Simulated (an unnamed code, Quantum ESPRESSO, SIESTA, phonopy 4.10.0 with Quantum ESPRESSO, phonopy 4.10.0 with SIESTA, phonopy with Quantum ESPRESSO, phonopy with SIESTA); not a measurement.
# RbH3Pb (Pm-3m): what a setting does to phonons from forces

Which setting is enough for the force constants of RbH3Pb (Pm-3m)?

Main program and level: Quantum ESPRESSO 7.5; DFT LDA, scalar-relativistic, plane waves, JTH PAW pseudopotentials (first level).

Report form: the programs' logs are mostly left out.

The structure was built from a prototype and need not be the compound's stable phase.

**1. Set-up**

The structure is cubic, space group Pm-3m (No. 221). The conventional cell has a = 4.978 Å, b = 4.978 Å, c = 4.978 Å, α = 90.00°, β = 90.00°, γ = 90.00°. Rb has 12 H at 3.52 Å nearest. Nearest to Pb lie 6 H at 2.49 Å. H has 2 Pb at 2.49 Å nearest. Farther neighbours are not listed.

Structure file:

```cif
data_structure
_symmetry_space_group_name_H-M 'Pm-3m'
_symmetry_Int_Tables_number 221
_cell_length_a 4.9784
_cell_length_b 4.9784
_cell_length_c 4.9784
_cell_angle_alpha 90.000
_cell_angle_beta 90.000
_cell_angle_gamma 90.000
_cell_volume 123.39
loop_
_atom_site_label
_atom_site_type_symbol
_atom_site_symmetry_multiplicity
_atom_site_Wyckoff_symbol
_atom_site_fract_x
_atom_site_fract_y
_atom_site_fract_z
_atom_site_occupancy
Rb1 Rb 1 a 0.00000 0.00000 0.00000 1
Pb1 Pb 1 b 0.50000 0.50000 0.50000 1
H1 H 3 c 0.50000 0.50000 0.00000 1
```

**2. A probe with smearing**

A cheap run with smearing and empty bands tells whether the crystal has a gap, which sets the smearing width and the k meshes later on.

This step: DFT LDA, scalar-relativistic, plane waves, PAW; PAW set soft_1 (unnamed code).

Input file input.yaml:

```yaml
crystal:
  lattice:
    - [4.9784, 0.0, 0.0]
    - [0.0, 4.9784, 0.0]
    - [0.0, 0.0, 4.9784]
  atoms:
    - { symbol: Rb, position: [0.0, 0.0, 0.0] }
    - { symbol: Pb, position: [0.5, 0.5, 0.5] }
    - { symbol: H, position: [0.5, 0.5, 0.0] }
    - { symbol: H, position: [0.5, 0.0, 0.5] }
    - { symbol: H, position: [0.0, 0.5, 0.5] }
kpoints:
  mp_grid: { grid: [4, 4, 4] }
hamiltonian:
  xc: lda
  pseudopotentials: { kind: paw, paw: { folder: soft_1 }, xc_functional: pbe }
scf:
  occupations: { method: gaussian, width: 0.1 }
output:
  forces: true
  stress: true
  eigenvalues: true
```

On the command line:

```sh
dft run input.yaml --threads 2 --pin off --max-ram 5120MiB --backend cpu --events-out ev --progress --plain --runs-dir out
```

The job ended after 2.2 s (2 threads of Intel Xeon at 2.50GHz (Skylake/Cascade Lake), shared host; peak memory 0.35 GiB; 3.6 s of CPU time).

Numbers from this step:

* pressure: -4.726 GPa
* gap on the k-mesh: 0.8570 eV
* volume per atom: 24.68 Å³

A gap of 0.86 eV opens on this mesh, so the crystal is taken as an insulator; the start stands at -4.7 GPa.

**3. Relaxing the cell, Quantum ESPRESSO LDA**

A level has its own equilibrium cell, which is sought here; levels that aren't relaxed below take the first one's cell. Plane waves with JTH PAW potentials: the basis doesn't move with the atoms and converges with the cutoff.

This step: DFT LDA, scalar-relativistic, plane waves, JTH PAW pseudopotentials (Quantum ESPRESSO 7.5).

Input file relax.py:

```python
import os
import numpy as np
from ase.io import read, write
from ase.calculators.espresso import Espresso, EspressoProfile
from ase.constraints import FixSymmetry
from ase.optimize import BFGS
from ase.filters import FrechetCellFilter

def calculator(label):
    return Espresso(profile=EspressoProfile(command='mpirun -n 2 pw.x -nk 2', pseudo_dir=os.path.abspath('pseudo')), directory=label,
                    pseudopotentials={'Rb': 'Rb.upf', 'Pb': 'Pb.upf', 'H': 'H.upf'}, kpts=(6, 6, 6),
                    input_data=dict(ecutwfc=54.0, ecutrho=270.0, occupations='smearing', smearing='gaussian', degauss=0.002, conv_thr=1e-10,
                                    mixing_beta=0.7, electron_maxstep=200, tprnfor=True, tstress=True))

atoms = read('POSCAR')
atoms.set_constraint(FixSymmetry(atoms, symprec=1e-3))
atoms.calc = calculator('relax')
opt = BFGS(FrechetCellFilter(atoms), trajectory='relax.traj')
if not opt.run(fmax=0.002, steps=80):
    raise RuntimeError('relaxation not converged')
print('cell', atoms.cell.cellpar().round(4), 'volume per atom', round(atoms.get_volume() / len(atoms), 4))
```

Input file POSCAR:

```
Rb Pb H 
 1.0000000000000000
     4.9783999999999997    0.0000000000000000    0.0000000000000000
     0.0000000000000000    4.9783999999999997    0.0000000000000000
     0.0000000000000000    0.0000000000000000    4.9783999999999997
 Rb  Pb  H  
   1   1   3
Direct
  0.0000000000000000  0.0000000000000000  0.0000000000000000
  0.5000000000000000  0.5000000000000000  0.5000000000000000
  0.5000000000000000  0.5000000000000000  0.0000000000000000
  0.5000000000000000  0.0000000000000000  0.5000000000000000
  0.0000000000000000  0.5000000000000000  0.5000000000000000
```

On the command line:

```sh
python relax.py
```

The steps of the relaxation:

```csv
step,energy less that of the first step (eV),volume (Å³)
1,0.0000,123.39
2,-0.0268,122.54
3,-0.4221,108.68
4,-0.6534,96.39
5,-0.7006,87.74
6,-0.7016,88.39
7,-0.7015,88.27
```

```csv
"conventional cell, symmetrised",before,after,change
a (Å),4.978,4.452,-10.6 %
b (Å),4.978,4.452,-10.6 %
c (Å),4.978,4.452,-10.6 %
volume (Å³/atom),24.68,17.65,-28.5 %
```

The relaxed structure:

```xyz
5
Lattice="4.4525 0.0000 0.0000 0.0000 4.4525 0.0000 0.0000 0.0000 4.4525" Properties=species:S:1:pos:R:3 pbc="T T T"
Rb    0.0000    0.0000    0.0000
Pb    2.2262    2.2262    2.2262
H     2.2262    2.2262    0.0000
H     2.2262    0.0000    2.2262
H     0.0000    2.2262    2.2262
```

Worked out from the results:

```yaml
volume_per_atom: 17.65 Å³
```

The cutoff is raised for this step, since the stress converges more slowly than the forces and a low one would shrink the cell.

**4. Forces on displaced atoms, Quantum ESPRESSO LDA (own cell)**

At the zone centre all cells move alike, so single atoms of the unit cell are moved, by 0.02 Å along the few directions that symmetry leaves unlike. A plane-wave run of another program serves as the yardstick of the series.

Input file forces.py:

```python
import os
import numpy as np
from ase.io import read, write
from ase.calculators.espresso import Espresso, EspressoProfile
from glob import glob

def calculator(label):
    return Espresso(profile=EspressoProfile(command='mpirun -n 2 pw.x -nk 2', pseudo_dir=os.path.abspath('pseudo')), directory=label,
                    pseudopotentials={'Rb': 'Rb.upf', 'Pb': 'Pb.upf', 'H': 'H.upf'}, kpts=(6, 6, 6),
                    input_data=dict(ecutwfc=40.0, ecutrho=200.0, occupations='smearing', smearing='gaussian', degauss=0.002, conv_thr=1e-10,
                                    mixing_beta=0.7, electron_maxstep=200, tprnfor=True, tstress=False))

forces = []
for name in sorted(glob('POSCAR-*')):
    atoms = read(name, format='vasp')
    atoms.calc = calculator(name.replace('POSCAR', 'disp'))
    forces.append(atoms.get_forces())
    print(name, 'energy', round(atoms.get_potential_energy(), 6), 'eV  largest force', round(float(abs(forces[-1]).max()), 5), 'eV/A', flush=True)
np.save('forces.npy', np.array(forces))
```

Input file POSCAR:

```
Rb Pb H 
 1.0000000000000000
     4.4524518000000022    0.0000000000000000    0.0000000000000000
     0.0000000000000000    4.4524518000000022    0.0000000000000000
     0.0000000000000000    0.0000000000000000    4.4524518000000022
 Rb  Pb  H  
   1   1   3
Direct
  0.0000000000000000  0.0000000000000000  0.0000000000000000
  0.5000000000000000  0.5000000000000000  0.5000000000000000
  0.5000000000000000  0.5000000000000000  0.0000000000000000
  0.5000000000000000  0.0000000000000000  0.5000000000000000
  0.0000000000000000  0.5000000000000000  0.5000000000000000
```

Input file displace.py:

```python
import phonopy
from phonopy.interface.calculator import read_crystal_structure, write_supercells_with_displacements

cell, info = read_crystal_structure('POSCAR', interface_mode='vasp')
ph = phonopy.Phonopy(cell, supercell_matrix=[1, 1, 1], primitive_matrix='P')
ph.generate_displacements(distance=0.02)
write_supercells_with_displacements('vasp', ph.supercell, ph.supercells_with_displacements)
ph.save('phonopy_disp.yaml')
print(len(ph.supercells_with_displacements), 'displaced supercells of', len(ph.supercell), 'atoms')
```

On the command line:

```sh
python displace.py
python forces.py
```

The largest force components lie between 0.024 and 0.073 eV/Å. The forces are taken at 40 Ry, well under the cutoff of the relaxation, so they carry a larger basis error.

**5. Force constants by phonopy, Quantum ESPRESSO LDA (own cell)**

Forces over shifts give the constants, symmetry fills in the rest, and the drift of the forces is removed so that the acoustic modes vanish at Γ.

Input file phonons.py:

```python
import numpy as np
import phonopy

ph = phonopy.load('phonopy_disp.yaml', produce_fc=False, is_nac=False)
f = np.load('forces.npy')
ph.forces = f - f.mean(axis=1, keepdims=True)
ph.produce_force_constants()
ph.symmetrize_force_constants()
ph.run_qpoints([[0, 0, 0]])
print('THz', np.round(ph.qpoints.frequencies[0], 3))
ph.set_irreps([0, 0, 0], degeneracy_tolerance=0.05)
ph.show_irreps()
```

On the command line:

```sh
python phonons.py
```

Worked out from the results:

- highest optical zone-centre mode (no LO-TO term): 378.9 cm⁻¹
- lowest optical zone-centre mode: -1219 cm⁻¹

No LO-TO term; unit eigenvectors of the mass-weighted matrix. Modes at Γ, with each element's share of the kinetic energy (negative means imaginary):

```csv
mode,frequency (cm⁻¹),symmetry,Rb %,Pb %,H %
1,-1219.4,T1u,0,0,100
2,-1219.4,T1u,0,0,100
3,-1219.4,T1u,0,0,100
4,-229.1,T2u,0,0,100
5,-229.1,T2u,0,0,100
6,-229.1,T2u,0,0,100
7,0.0,T1u,29,70,1
8,0.0,T1u,29,70,1
9,0.0,T1u,29,70,1
10,62.7,T1u,71,29,0
11,62.7,T1u,71,29,0
12,62.7,T1u,71,29,0
13,378.9,T1u,0,1,99
14,378.9,T1u,0,1,99
15,378.9,T1u,0,1,99
```

Displacements in mode 3 (-1219.4 cm⁻¹), the largest set to 1:
```
Rb1  0.00  0.00  0.00
Pb2  0.00  0.00  0.00
H3   0.00  0.02  1.00
H4   0.00 -0.13 -0.17
H5   0.00  0.02 -0.17
```

Displacements in mode 14 (378.9 cm⁻¹), the largest set to 1:
```
Rb1  0.00  0.00  0.00
Pb2 -0.01  0.00  0.00
H3   1.00  0.00  0.00
H4   1.00  0.00  0.01
H5   0.33  0.00  0.01
```

The lowest optical mode at Γ is imaginary, 1219i cm⁻¹.

**6. Forces on displaced atoms, cutoff 600 Ry**

The cutoff sets the plane-wave basis or, with atomic orbitals, the real-space grid on which the energy ripples as atoms move; second derivatives magnify both errors, so it is scanned. Strictly confined atomic orbitals (TZP) keep the basis small; forces then carry an error of the basis and a ripple from the real-space grid.

This step: DFT LDA, numerical atomic orbitals (TZP), PseudoDojo norm-conserving pseudopotentials converted to PSML (SIESTA 5.4.2).

Input file forces.py:

```python
import os
import numpy as np
from ase.io import read, write
from ase.units import Rydberg
from ase.calculators.siesta import Siesta
from ase.calculators.siesta.parameters import Species
from glob import glob

def calculator(label):
    return Siesta(label='siesta', directory=label, command='mpirun -n 2 siesta < PREFIX.fdf > PREFIX.out', xc='PW92', basis_set='TZP',
                  energy_shift=0.005 * Rydberg, mesh_cutoff=600 * Rydberg, spin='non-polarized', pseudo_path=os.path.abspath('pseudo'), symlink_pseudos=True,
                  species=[Species(symbol=e, basis_set='TZP', pseudopotential=e + '.psml') for e in ['Rb', 'Pb', 'H']],
                  fdf_arguments={'kgrid.MonkhorstPack': ['6 0 0 0.0', '0 6 0 0.0', '0 0 6 0.0'], 'SCF.DM.Tolerance': 1e-6, 'MaxSCFIterations': 200, 'SCF.MustConverge': True,
                                 'ElectronicTemperature': '0.01 eV', 'SCF.Mixer.Weight': 0.2, 'SCF.Mixer.History': 8, 'Diag.ParallelOverK': True})

forces = []
for name in sorted(glob('POSCAR-*')):
    atoms = read(name, format='vasp')
    atoms.calc = calculator(name.replace('POSCAR', 'disp'))
    forces.append(atoms.get_forces())
    print(name, 'energy', round(atoms.get_potential_energy(), 6), 'eV  largest force', round(float(abs(forces[-1]).max()), 5), 'eV/A', flush=True)
np.save('forces.npy', np.array(forces))
```

POSCAR is that of step 4.

displace.py is that of step 4.

On the command line:

```sh
python displace.py
python forces.py
```

The largest force components lie between 0.028 and 0.045 eV/Å.

**7. Force constants by phonopy, cutoff 600 Ry**

phonons.py is that of step 5.

On the command line:

```sh
python phonons.py
```

The highest optical mode goes from 379 cm⁻¹ in the first run to 467 cm⁻¹ in the same cell.

**8. The two compared: Quantum ESPRESSO LDA JTH PAW 40 (own cell) and SIESTA LDA TZP, grid 600 Ry**

Both runs label their modes, so like is set beside like.

Worked out from the results:

```
root-mean-square difference : 335.4 cm⁻¹
largest difference          : 604.6 cm⁻¹
```

Optical modes, paired by symmetry label. Frequencies side by side, by row:

```csv
q (reciprocal lattice),mode,Quantum ESPRESSO LDA JTH PAW 40 (own cell) (cm⁻¹),"SIESTA LDA TZP, grid 600 Ry (cm⁻¹)"
0 0 0,1,-1219,-942.8
0 0 0,2,-1219,-942.8
0 0 0,3,-1219,-942.8
0 0 0,4,-229.1,375.4
0 0 0,5,-229.1,375.4
0 0 0,6,-229.1,375.4
0 0 0,10,62.73,77.84
0 0 0,11,62.73,77.84
0 0 0,12,62.73,77.84
0 0 0,13,378.9,466.9
0 0 0,14,378.9,466.9
0 0 0,15,378.9,466.9
```

The largest difference on the solved modes is 604.6 cm⁻¹, 50 % of the first level's largest frequency in size, on a mode that goes from 229i to 375 cm⁻¹.

**9. Forces on displaced atoms, cutoff 80 Ry**

Changes to forces.py since step 6:

```diff
@@ -10,3 +10,3 @@
     return Siesta(label='siesta', directory=label, command='mpirun -n 2 siesta < PREFIX.fdf > PREFIX.out', xc='PW92', basis_set='TZP',
-                  energy_shift=0.005 * Rydberg, mesh_cutoff=600 * Rydberg, spin='non-polarized', pseudo_path=os.path.abspath('pseudo'), symlink_pseudos=True,
+                  energy_shift=0.005 * Rydberg, mesh_cutoff=80 * Rydberg, spin='non-polarized', pseudo_path=os.path.abspath('pseudo'), symlink_pseudos=True,
                   species=[Species(symbol=e, basis_set='TZP', pseudopotential=e + '.psml') for e in ['Rb', 'Pb', 'H']],
```

POSCAR is that of step 6.

displace.py is that of step 6.

On the command line:

```sh
python displace.py
python forces.py
```

The largest force components lie between 0.028 and 0.039 eV/Å. The forces don't sum to zero: up to 0.0061 eV/Å is left over, a ripple of the grid that the frequencies inherit.

**10. From forces to phonons, cutoff 80 Ry**

phonons.py is that of step 7.

On the command line:

```sh
python phonons.py
```

The highest optical mode goes from 379 cm⁻¹ in the first run to 497 cm⁻¹ in the same cell.

**11. Side by side: Quantum ESPRESSO LDA JTH PAW 40 (own cell) and SIESTA LDA TZP, grid 80 Ry**

Worked out from the results:

* root-mean-square difference: 385.0 cm⁻¹
* largest difference: 681.0 cm⁻¹

Optical modes, paired by symmetry label. Frequencies side by side, by row:

```csv
q (reciprocal lattice),mode,Quantum ESPRESSO LDA JTH PAW 40 (own cell) (cm⁻¹),"SIESTA LDA TZP, grid 80 Ry (cm⁻¹)"
0 0 0,1,-1219,-880.4
0 0 0,2,-1219,-880.4
0 0 0,3,-1219,-880.4
0 0 0,4,-229.1,451.9
0 0 0,5,-229.1,451.9
0 0 0,6,-229.1,451.9
0 0 0,10,62.73,78.66
0 0 0,11,62.73,78.66
0 0 0,12,62.73,78.66
0 0 0,13,378.9,497
0 0 0,14,378.9,497
0 0 0,15,378.9,497
```

The largest difference on the solved modes is 681.0 cm⁻¹, 56 % of the first level's largest frequency in size, on a mode that goes from 229i to 452 cm⁻¹.

**12. Forces on displaced atoms, cutoff 150 Ry**

Changes to forces.py since step 9:

```diff
@@ -10,3 +10,3 @@
     return Siesta(label='siesta', directory=label, command='mpirun -n 2 siesta < PREFIX.fdf > PREFIX.out', xc='PW92', basis_set='TZP',
-                  energy_shift=0.005 * Rydberg, mesh_cutoff=80 * Rydberg, spin='non-polarized', pseudo_path=os.path.abspath('pseudo'), symlink_pseudos=True,
+                  energy_shift=0.005 * Rydberg, mesh_cutoff=150 * Rydberg, spin='non-polarized', pseudo_path=os.path.abspath('pseudo'), symlink_pseudos=True,
                   species=[Species(symbol=e, basis_set='TZP', pseudopotential=e + '.psml') for e in ['Rb', 'Pb', 'H']],
```

POSCAR is that of step 9.

displace.py is that of step 9.

On the command line:

```sh
python displace.py
python forces.py
```

The largest force components lie between 0.028 and 0.043 eV/Å.

**13. From forces to phonons, cutoff 150 Ry**

phonons.py is that of step 10.

On the command line:

```sh
python phonons.py
```

The highest optical mode goes from 379 cm⁻¹ in the first run to 469 cm⁻¹ in the same cell.

**14. The two compared: Quantum ESPRESSO LDA JTH PAW 40 (own cell) and SIESTA LDA TZP, grid 150 Ry**

Numbers from this step:

```
root-mean-square difference : 342.9 cm⁻¹
largest difference          : 613.5 cm⁻¹
```

Optical modes, paired by symmetry label. Frequencies side by side, by row:

```csv
q (reciprocal lattice),mode,Quantum ESPRESSO LDA JTH PAW 40 (own cell) (cm⁻¹),"SIESTA LDA TZP, grid 150 Ry (cm⁻¹)"
0 0 0,1,-1219,-926.9
0 0 0,2,-1219,-926.9
0 0 0,3,-1219,-926.9
0 0 0,4,-229.1,384.4
0 0 0,5,-229.1,384.4
0 0 0,6,-229.1,384.4
0 0 0,10,62.73,78.41
0 0 0,11,62.73,78.41
0 0 0,12,62.73,78.41
0 0 0,13,378.9,469.3
0 0 0,14,378.9,469.3
0 0 0,15,378.9,469.3
```

The largest difference on the solved modes is 613.5 cm⁻¹, 50 % of the first level's largest frequency in size, on a mode that goes from 229i to 384 cm⁻¹.

**15. Displaced cells, cutoff 250 Ry**

Changes to forces.py since step 12:

```diff
@@ -10,3 +10,3 @@
     return Siesta(label='siesta', directory=label, command='mpirun -n 2 siesta < PREFIX.fdf > PREFIX.out', xc='PW92', basis_set='TZP',
-                  energy_shift=0.005 * Rydberg, mesh_cutoff=150 * Rydberg, spin='non-polarized', pseudo_path=os.path.abspath('pseudo'), symlink_pseudos=True,
+                  energy_shift=0.005 * Rydberg, mesh_cutoff=250 * Rydberg, spin='non-polarized', pseudo_path=os.path.abspath('pseudo'), symlink_pseudos=True,
                   species=[Species(symbol=e, basis_set='TZP', pseudopotential=e + '.psml') for e in ['Rb', 'Pb', 'H']],
```

POSCAR is that of step 12.

displace.py is that of step 12.

On the command line:

```sh
python displace.py
python forces.py
```

The largest force components lie between 0.028 and 0.046 eV/Å.

**16. From forces to phonons, cutoff 250 Ry**

phonons.py is that of step 13.

On the command line:

```sh
python phonons.py
```

The highest optical mode goes from 379 cm⁻¹ in the first run to 468 cm⁻¹ in the same cell.

**17. The two compared: Quantum ESPRESSO LDA JTH PAW 40 (own cell) and SIESTA LDA TZP, grid 250 Ry**

Worked out from the results:

| Item | Value |
| --- | --- |
| root-mean-square difference | 335.3 cm⁻¹ |
| largest difference | 607.0 cm⁻¹ |

(Continued in part 2 of 2.)

[Host names and launcher messages were left out of these logs when they were recorded.]

[Logs are printed without paths, hosts, clocks, repeated set-up lines and the standing remarks that a program may print on its own settings, such as how far it seeks lower states.]

[Hosts, paths, dates, database ids (printed as entryN), source tags and the programs' standing remarks are cut or masked in the printed files.]
